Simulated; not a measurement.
# Quasiparticle gap of GaS/GaS (GaSe type bilayer)

Wanted: the gap of GaS/GaS (GaSe type bilayer) with a many-body correction, and the time that it takes.

Method: PBE, then G0W0 on it, plane waves, PAW.

### 1. The starting structure

The cell holds 8 atoms: 4 Ga and 4 S. Its edges and angles: a = 3.591 Å, b = 3.591 Å, c = 49.100 Å, α = 90.0°, β = 90.0°, γ = 120.0°. Regions: layer 1 (GaS), 4 atoms (2 Ga and 2 S); layer 2 (GaS), 4 atoms (2 Ga and 2 S). Vacuum lies along c.

The structure was relaxed with PBE-D3(BJ). The runs that relaxed it are not among those shown. The Coulomb interaction is cut off across the vacuum.

### 2. Bands along the symmetry lines

Levels along a band path and on the mesh show where this functional puts the band edges.

This step: DFT, PBE, plane waves, PAW; PAW set soft_1.

Input file input.yaml:

```yaml
crystal:
  lattice:
    - [3.5909812061, 0.0, 0.0]
    - [-1.795490603, 3.109880949, 0.0]
    - [0.0, 0.0, 49.1]
  atoms:
    - { symbol: Ga, position: [0.3333333333, 0.6666666667, 0.4404064274] }
    - { symbol: Ga, position: [0.3333333333, 0.6666666667, 0.3905247651] }
    - { symbol: S, position: [0.6666666667, 0.3333333333, 0.4626274404] }
    - { symbol: S, position: [0.6666666667, 0.3333333333, 0.3682742222] }
    - { symbol: Ga, position: [0.0, 0.0, 0.6094752349] }
    - { symbol: Ga, position: [0.0, 0.0, 0.5595935726] }
    - { symbol: S, position: [0.6666666667, 0.3333333333, 0.6317257778] }
    - { symbol: S, position: [0.6666666667, 0.3333333333, 0.5373725596] }
  periodic: [true, true, false]
kpoints:
  mp_grid: { grid: [6, 6, 1] }
  band_path:
    path:
      - [0, 0, 0]
      - [0.5, 0, 0]
      - [0.3333333333333, 0.3333333333333, 0]
      - [0, 0, 0]
    npoints: 10
hamiltonian:
  xc: pbe
  pseudopotentials: { kind: paw, paw: { folder: soft_1 } }
scf:
  occupations: { method: fermi_dirac, width: 0.02 }
  n_extra_bands: 6
output:
  eigenvalues: true
  write_density: true
  write_potential: true
  elf: true
  volumetric_format: npy
```

Started as:

```sh
$ dft run input.yaml --threads 4 --pin off --max-ram 17510MiB --backend cpu --events-out ev --progress --plain --runs-dir out
```

Numbers of over 12 decimals in the logs are rounded to 6 here.

What it wrote:

```text
scf.n_extra_bands = 6 over 38 filled bands (N_el = 76.0): the run solves 44 bands
Engine: dft, aarch64-unknown-linux-gnu
Pseudopotentials: kind: paw
Pseudopotential: Ga, paw, valence charge 13, recommended cutoff 420 eV (normal), soft_1/Ga.paw
Pseudopotential: S, paw, valence charge 6, recommended cutoff 420 eV (normal), soft_1/S.paw
Functional definition: PBE
  parameter kappa = 0.804
  parameter beta = 0.066725
  exchange = pbe_x(kappa = kappa, mu = beta*pi^2/3)
  correlation = pbe_c(beta = beta)
Crystal: 8 atoms, lattice volume = 548.325 Å³
Basis set: ecut = 420 eV, 10533 PW (Γ)
Bands: 44, of which v1, the nominal top of the filled ones, is band 38 counted from 1 (37 counted from 0)
Symmetry: 12 space group operations
Space group: P-3m1 (ITA 164), of the structure as read, at distance tolerance 8.2e-5 Å
k-points: 7 of 36
Non-local potential: Ga, projectors of the file, l = 0: 2, l = 1: 2, l = 2: 3, l = 3: 1
Non-local potential: S, projectors of the file, l = 0: 2, l = 1: 2, l = 2: 1
PAW form: soft (Blöchl's): semilocal exchange-correlation on the pseudo side does not see the compensation charge
PAW one-centre angular grid: Ga, 590 points (default); XC on 64 Gauss nodes
PAW one-centre angular grid: S, 110 points (default); XC on 64 Gauss nodes
Initial density: superposition of atomic densities (neutral atoms: chi_scale 0, normalization atom)
Initial wavefunctions: pseudopotential atomic-orbital guess
Functional: x = pbe(κ = 0.804, μ = 0.219515), c = pbe(β = 0.066725)
SCF iter   1: F=—  HF=-18746.431055 eV  |F-HF|=—  |Δ(HF+E_count)|=         —  Δρ=2.46e-2  dr2=3.80e0  ethr=3.10e-3  ⟨swp⟩=12.4  Hψ=1845  notcnv=0
preconditioner: auto → Resta (q_TF=auto, 1.963 Å⁻¹)  ε∞=2.1  [insulator: Δε(μ)=2.436 eV  Ē_g=13.327 eV  σ=0.020 eV  W_gap=1.00  n_scr=30 (ndim 8)  ℏωp=13.8 eV  f_vac=0.661  D(μ)=0.00/eV (n_scr^D=0)  ε∞_Penn≈2.1  vacuum switching on, ρ_ref=1.3e-2 e/Å³]
SCF iter   2: F=—  HF=-18745.609146 eV  |F-HF|=—  |Δ(HF+E_count)|=   8.22e-1  Δρ=1.30e-2  dr2=7.34e-1  ethr=3.10e-3  ⟨swp⟩=5.0  Hψ=810  notcnv=0  defer=14
SCF iter   3: F=—  HF=-18745.557940 eV  |F-HF|=—  |Δ(HF+E_count)|=   5.12e-2  Δρ=5.63e-3  dr2=1.67e-1  ethr=9.66e-4  ⟨swp⟩=4.3  Hψ=666  notcnv=0  defer=14
SCF iter   4: F=—  HF=-18745.546394 eV  |F-HF|=—  |Δ(HF+E_count)|=   1.15e-2  Δρ=1.57e-3  dr2=9.40e-3  ethr=2.20e-4  ⟨swp⟩=3.7  Hψ=732  notcnv=0  defer=14
SCF iter   5: F=—  HF=-18745.547026 eV  |F-HF|=—  |Δ(HF+E_count)|=   6.33e-4  Δρ=3.40e-4  dr2=5.77e-4  ethr=1.24e-5  ⟨swp⟩=2.6  Hψ=665  notcnv=0  defer=14
SCF iter   6: F=—  HF=-18745.546869 eV  |F-HF|=—  |Δ(HF+E_count)|=   1.57e-4  Δρ=1.50e-4  dr2=2.43e-4  ethr=7.59e-7  ⟨swp⟩=3.0  Hψ=759  notcnv=0  defer=14
SCF iter   7: F=—  HF=-18745.546983 eV  |F-HF|=—  |Δ(HF+E_count)|=   1.14e-4  Δρ=9.29e-5  dr2=3.33e-4  ethr=3.20e-7  ⟨swp⟩=3.1  Hψ=618  notcnv=0  defer=14
SCF iter   8: F=—  HF=-18745.546956 eV  |F-HF|=—  |Δ(HF+E_count)|=   2.71e-5  Δρ=2.52e-5  dr2=1.16e-5  ethr=3.20e-7  ⟨swp⟩=2.7  Hψ=408  notcnv=0  defer=14
SCF iter   9: F=—  HF=-18745.546978 eV  |F-HF|=—  |Δ(HF+E_count)|=   2.22e-5  Δρ=1.47e-5  dr2=1.14e-6  ethr=1.53e-8  ⟨swp⟩=3.3  Hψ=703  notcnv=0  defer=14
SCF iter  10: F=-18745.546978 eV  HF=-18745.546978 eV  |F-HF|=3.20e-8  |Δ(HF+E_count)|=   2.34e-7  Δρ=2.58e-6  dr2=4.60e-8  ethr=1.32e-10  ⟨swp⟩=14.6  Hψ=1739  notcnv=0
SCF 1 converged in 10 iterations: F = -18745.546978 eV  dr2 = 4.60e-8
  greatest PAW one-centre occupation: 0.995 electrons in one spin orbital (limit 2), on the Ga atom at site 4 (counted from 0), in its partial waves of l = 2
NSCF: frozen V_eff on 31 k-points
WARN: The output density's exchange-correlation potential varies sharply where the density is thin. Do not read a vacuum level from v_tot or v_xc, or from such a field of the output density. On a cell that repeats whose density bears no net charge and no dipole along the vacuum's axis use v_es (v_loc + v_h of the components); under efield.dipole_correction with no amplitude use v_es + v_field, which holds any externa [...]
SCF converged after 10 iterations
Free energy (F): -18745.546978 eV
Harris-Foulkes:  -18745.546978 eV  (|F-HF|=3.20e-8)
Internal energy: -18745.546978 eV  (E = F + TS)
E sigma→0 (E₀):  -18745.546978 eV
Fermi energy:    -4.925232 eV
--- Per-component energies (eV) ---
  E_band       = -1218.481763
  E_kinetic    = 867.667016
  E_local      = -340609.096377  (includes V_loc(G=0)·N_el)
  E_nonlocal   = -233.469855
  E_hartree    = 170488.055197
  E_xc         = -607.491139
  E_vxc        = -552.668788  (∫ρ·V_xc dr)
  E_paw        = -10400.442747  (= ΣΔE_a)
  E_vpaw       = -1667.039860  (= ΣTr[D̂ρ^β])
  E_aug_tail   = -0.000837  (compensation charges beyond the density's cutoff)
  E_ewald      = 161749.231766
  E_smearing   = -0.000000  (= −TS)
  E_closure    = 0.000000  (closes the sum)
  Σ components = -18745.546978   (vs F -18745.546978, Δ=0.00e0)
--- Band table (eV; the first three rows and the last of 7) ---
  k-point 0: bands = [... 34 lower, -6.9800, -6.9800, -6.6123, -6.1023, -3.7567, -3.5081, -2.6287, -2.5739, ... 2 higher]
  k-point 1: bands = [... 34 lower, -7.3542, -7.3308, -6.4560, -6.0510, -2.7803, -2.6332, -2.3795, -2.3202, ... 2 higher]
  k-point 2: bands = [... 34 lower, -7.9339, -7.9083, -6.8035, -6.5836, -3.5808, -3.4279, -3.0471, -3.0212, ... 2 higher]
  k-point 6: bands = [... 34 lower, -7.9621, -7.6260, -7.6260, -7.6225, -3.5347, -3.5347, -2.3816, -2.3816, ... 2 higher]
```

The job ended after 18 s (4 threads of Arm Neoverse N1, shared host; peak memory 1 GiB).

Numbers from this step:

```yaml
filled_bands: 38
gap: 2.227 eV
valence_top_at: k = (0.067, 0.067, 0.000)
conduction_bottom_at: M
least_direct_gap: 2.346 eV
cell_height: 49.10 Å
thickness_between_outer_atoms: 12.94 Å
ionisation_potential_top_face: 6.040 eV
electron_affinity_top_face: 3.813 eV
```

Over mesh and path the gap is 2.227 eV, from k = (0.067, 0.067, 0.000) to k = (0.500, 0.000, 0.000). The least direct gap found is 2.346 eV, at k = Γ. On the 6×6×1 mesh alone the same run gives 2.238 eV, so that mesh misses an edge of PBE: 2.238 − 2.227 = +0.011 eV. The program's warnings for this run: xc potential rough in thin density.

The electronic bands at the labelled points (eV, zero at the top of the highest nominally filled band):

```csv
point,band 35,band 36,band 37,band 38,band 39,band 40,band 41,band 42
Γ,-0.94,-0.94,-0.57,-0.06,2.28,2.53,3.41,3.47
halfway,-1.62,-1.60,-0.48,-0.16,2.93,3.05,3.31,3.38
M,-2.12,-1.90,-1.45,-1.38,2.23,2.36,2.53,2.61
halfway,-2.05,-1.73,-1.43,-1.39,2.72,2.78,3.19,3.37
K,-1.92,-1.59,-1.59,-1.58,2.50,2.50,3.66,3.66
halfway,-2.19,-2.18,-0.52,-0.24,3.49,3.56,3.73,3.83
Γ,-0.94,-0.94,-0.57,-0.06,2.28,2.53,3.41,3.47
```

ELF in the ca plane at fractional y = 0.333, with atoms of S within 0.2 Å of it. It is the smooth field of the valence electrons, not physical close to the nuclei.

Ten even steps from '0' (0.00) to '9' (0.93), each cell a mean:
```
00000000000000024688888632111247888873015888
00000000000000247999668741000268857995028996
00000000000001258997106752000367302996028970
00000000000000257998327751000268514996028982
00000000000000136899888741001258888984017998
00000000000000012467776432222235777752003677
00000000000000000012232223454222332100000122
00000000000000000000122223554222211000000001
00000000000000001234554322343223555420001345
```
Columns run along c (16.0 Å, from fractional 0.22 to 0.54 of the cell), rows up along a (3.6 Å). Atoms in or near the plane, at fractional coordinates: S at (0.46, 0.67), S at (0.37, 0.67), S at (0.54, 0.67).

Electrostatic potential energy in the ca plane at fractional y = 0.333, with atoms of S within 0.2 Å of it. With pseudopotentials it is smooth inside the atoms' cores, unlike the true potential.

Ten even steps from '0' (-45 eV) to '9' (0 eV), each cell a mean:
```
99999999999999999998667889999988766899999976
99999999999999999973003799999986200589999720
99999999999999999960110699999984010279999501
99999999999999999961001799999985000389999600
99999999999999999986226899999987523799999852
99999999999999999998888888999888888999999988
99999999999999999999988778998877899999999999
99999999999999999999988778898877899999999999
99999999999999999999988888998888889999999999
```
Columns run along c (16.0 Å, from fractional 0.22 to 0.54 of the cell; values clipped at the 3rd and 97th percentile), rows up along a (3.6 Å). Atoms in or near the plane, at fractional coordinates: S at (0.46, 0.67), S at (0.37, 0.67), S at (0.54, 0.67).

### 3. The quasiparticle correction

G0W0 replaces the xc potential by a self-energy built once from the orbitals of the start. Levels are corrected in the window of bands that the input names, at points of the mesh.

This step: G0W0 on PBE, plane waves, PAW; PAW set soft_1.

input.yaml, the sections that differ from step 2:

```yaml
kpoints:
  mp_grid: { grid: [6, 6, 1] }
scf:
  occupations: { method: fixed }
  convergence: { dr2_threshold: 1.0e-10 }
gw:
  n_empty_bands: 507
  ecut_chi: 55.0
  qp_bands: [v2, c2]
  qp_kpoints: band_edges
  screening: { model: contour_deformation }
# crystal, hamiltonian: as in step 2
# output: removed
```

What it wrote:

```text
[...]
Crystal: 8 atoms, lattice volume = 548.325 Å³
Basis set: ecut = 420 eV, 10533 PW (Γ)
Bands: 46, of which v1, the nominal top of the filled ones, is band 38 counted from 1 (37 counted from 0)
Symmetry: 12 space group operations
[...]
k-points: 7 of 36
[...]
SCF iter   1: F=—  HF=-18746.427304 eV  |F-HF|=—  |Δ(HF+E_count)|=         —  Δρ=2.46e-2  dr2=3.79e0  ethr=3.10e-3  ⟨swp⟩=7.0  Hψ=1479  notcnv=0  defer=39
[...]
SCF iter  13: F=-18745.546978 eV  HF=-18745.546978 eV  |F-HF|=1.82e-10  |Δ(HF+E_count)|=  1.96e-10  Δρ=5.41e-8  dr2=1.82e-11  ethr=1.00e-12  ⟨swp⟩=3.6  Hψ=967  notcnv=0
SCF 1 converged in 13 iterations: F = -18745.546978 eV  dr2 = 1.82e-11
[...]
NSCF: frozen V_eff on 7 k-points
G₀W₀ screening: q 1/7
[... further progress lines ...]
SCF converged after 13 iterations
Free energy (F): -18745.546978 eV
[...]
Internal energy: -18745.546978 eV  (E = F + TS)
E sigma→0 (E₀):  -18745.546978 eV
Fermi energy:    -6.051063 eV
[...]
--- Band table (eV; the first three rows and the last of 7) ---
  k-point 0: bands = [... 34 lower, -6.9800, -6.9800, -6.6124, -6.1024, -3.7568, -3.5081, -2.6288, -2.5740, ... 4 higher]
  k-point 1: bands = [... 34 lower, -7.3543, -7.3309, -6.4560, -6.0511, -2.7803, -2.6332, -2.3795, -2.3203, ... 4 higher]
  k-point 2: bands = [... 34 lower, -7.9339, -7.9083, -6.8035, -6.5836, -3.5809, -3.4279, -3.0471, -3.0213, ... 4 higher]
  k-point 6: bands = [... 34 lower, -7.9622, -7.6261, -7.6261, -7.6225, -3.5347, -3.5347, -2.3817, -2.3817, ... 4 higher]
  ° read free of the cell's end (the report's vacuum.weakly_bound_levels)
--- G₀W₀: contour deformation, 6 samples at zero and on the imaginary axis and 2 off it, 36 q-points, 507 empty bands' worth ---
  eigenvalues of the whole cell's RPA ε∞ on this k-mesh (on a slab, of 1 + 4πα/V) = 1.2522, 2.8613, 2.8613; static W/v taken at q = 0 is 0.477820
  bands read: the sum over 545 bands ends inside a degenerate multiplet in 1 slot, whose members it reads at an even weight; the widest, k=0: bands 545 to 546 (counted from 1) at 1/2 each
  gw.qp_kpoints: band_edges: 7 of 7 stored k-points solved, in 2 passes; an edge of the gap read off the rows below is read off those points alone
    ik  band        ε_KS         Σx   Σc(E_QP)       V_xc       Z   E_QP_lin       E_QP  E_QP is
     0    37     -6.6124   -16.1984     1.7943   -13.7646  0.7606    -7.2590    -7.2518  root
     0    38     -6.1024   -16.7661     1.6511   -14.6000  0.7642    -6.6213    -6.6175  root
     0    39     -3.7568   -10.0703    -3.3682   -14.3010  0.7889    -2.8845    -2.8943  root
     0    40     -3.5081   -10.3371    -3.4518   -14.7290  0.7841    -2.5554    -2.5681  root
     1    37     -6.4560   -16.4717     1.7800   -14.0886  0.7621    -7.0651    -7.0591  root
     1    38     -6.0511   -16.9968     1.6846   -14.8005  0.7645    -6.5665    -6.5627  root
     1    39     -2.7803   -10.4794    -3.5696   -15.0387  0.7769    -1.7745    -1.7906  root
     1    40     -2.6332   -10.5174    -3.6346   -15.1821  0.7743    -1.5845    -1.6032  root
     2    37     -6.8035   -16.6359     1.8236   -14.2214  0.7599    -7.4005    -7.3945  root
     2    38     -6.5836   -16.7873     1.7388   -14.5042  0.7624    -7.1326    -7.1279  root
     2    39     -3.5809    -7.5905    -3.3743   -11.5052  0.7918    -3.0364    -3.0404  root
     2    40     -3.4279    -7.9009    -3.3941   -11.8820  0.7883    -2.8360    -2.8410  root
     3    37     -7.4867   -16.0484     1.8902   -13.5096  0.7566    -8.1437    -8.1352  root
     3    38     -7.4225   -16.0199     1.8730   -13.5131  0.7576    -8.0643    -8.0564  root
     3    39     -3.8132    -8.2058    -3.2507   -11.9603  0.7900    -3.3061    -3.3094  root
     3    40     -3.6768    -8.5541    -3.2505   -12.3801  0.7868    -3.0968    -3.1014  root
     4    37     -6.5565   -16.7573     1.8034   -14.3749  0.7613    -7.1411    -7.1356  root
     4    38     -6.2774   -17.0935     1.7350   -14.8388  0.7634    -6.8012    -6.7971  root
     4    39     -2.5508    -8.1288    -3.5386   -12.3116  0.7805    -1.8994    -1.9065  root
     4    40     -2.4848    -8.2788    -3.5725   -12.5201  0.7780    -1.8080    -1.8160  root
     5    37     -7.2339   -16.3488     1.8664   -13.8615  0.7587    -7.8619    -7.8548  root
     5    38     -7.1057   -16.5003     1.8466   -14.0594  0.7599    -7.7062    -7.7000  root
     5    39     -3.2051    -8.1899    -3.2980   -11.9967  0.7836    -2.6925    -2.6963  root
     5    40     -3.1361    -8.3395    -3.2943   -12.1587  0.7822    -2.6071    -2.6112  root
     6    37     -7.6261   -15.8814     1.7959   -13.4343  0.7626    -8.2851    -8.2773  root
     6    38     -7.6225   -18.1349     2.6462   -14.9204  0.7369    -8.1984    -8.1909  root
     6    39     -3.5347    -7.3592    -3.2510   -11.0448  0.7883    -3.0974    -3.1001  root
     6    40     -3.5347    -7.3592    -3.2510   -11.0448  0.7883    -3.0974    -3.1001  root
```

Elapsed: 12 min, on 4 threads; peak memory 4.4 GiB; 45 min of CPU time.

Numbers from this step:

```yaml
bands_summed: 545
plane_waves_in_the_screening_matrix: 503
q_points_in_the_mesh: 36
g0w0_gap_over_the_corrected_points: 3.253 eV
k_of_the_valence_top: 0, 0.1667, 0
k_of_the_conduction_bottom: 0, -0.5, 0
starting_gap_on_the_mesh: 2.238 eV
z_at_the_valence_top: 0.7645
z_at_the_conduction_bottom: 0.7900
least_direct_g0w0_gap_over_the_corrected_points: 3.723 eV
```

Over all 7 irreducible mesh points the G0W0 gap is 3.253 eV, from k = (0.000, 0.167, 0.000) to k = (0.000, -0.500, 0.000). The PBE gap of this run on the mesh is 2.238 eV. The two states that bound the G0W0 gap lie that far apart at the start, so the correction of the gap is 3.253 − 2.238 = +1.015 eV.

Labels follow the order of the start: v1 is the top filled band, c1 the lowest empty one; levels that stay degenerate share a row, the window can cut a multiplet, doubted levels are not marked in this list, bands outside the window were not corrected, and the list may be a part of the corrected levels. The levels before and after the correction (eV, zero at the valence-band top of each column):

```csv
,conduction bottom,valence top
Kohn-Sham,2.24,0.00
G0W0,3.25,0.00
```

```csv
,level,occupation,energy (eV)
Kohn-Sham,(0 0.167 0) v2,2,-0.405
Kohn-Sham,(0 0.167 0) v1,2,0.000
Kohn-Sham,(0 0.167 0) c1,0,3.271
Kohn-Sham,(0 0.167 0) c2,0,3.418
Kohn-Sham,(0 -0.5 0) v2,2,-1.436
Kohn-Sham,(0 -0.5 0) v1,2,-1.371
Kohn-Sham,(0 -0.5 0) c1,0,2.238
Kohn-Sham,(0 -0.5 0) c2,0,2.374
G0W0,(0 0.167 0) v2,2,-0.496
G0W0,(0 0.167 0) v1,2,0.000
G0W0,(0 0.167 0) c1,0,4.772
G0W0,(0 0.167 0) c2,0,4.959
G0W0,(0 -0.5 0) v2,2,-1.572
G0W0,(0 -0.5 0) v1,2,-1.494
G0W0,(0 -0.5 0) c1,0,3.253
G0W0,(0 -0.5 0) c2,0,3.461
```

The parts of the quasiparticle energy for the two states that bound the G0W0 gap, in eV on the run's own scale (QP = start + Σx + Σc − Vxc, with Σc at the quasiparticle energy):

```csv
edge,k,band,start,Σx,Σc,Vxc,Z,QP
valence top,"(0.000, 0.167, 0.000)",38,−6.051,−16.997,1.685,−14.800,0.764,−6.563
conduction bottom,"(0.000, -0.500, 0.000)",39,−3.813,−8.206,−3.251,−11.960,0.790,−3.309
```

(Continued in part 2 of 2.)

[Paths, hosts, dates, memory and timing lines, banners, echoed tables and standing remarks are left out of the program output.]

[Logs are printed without paths, hosts, clocks, repeated set-up lines and the standing remarks that a program may print on its own settings, such as how far it seeks lower states.]

[Runs of the session that timed out or met a known fault of the program may be left out.]

[Cells called generated may have been cut or substituted from an entry of the Crystallography Open Database or the Materials Project.]

[Hosts, paths, dates, database ids (printed as entryN), source tags and the programs' standing remarks are cut or masked in the printed files.]
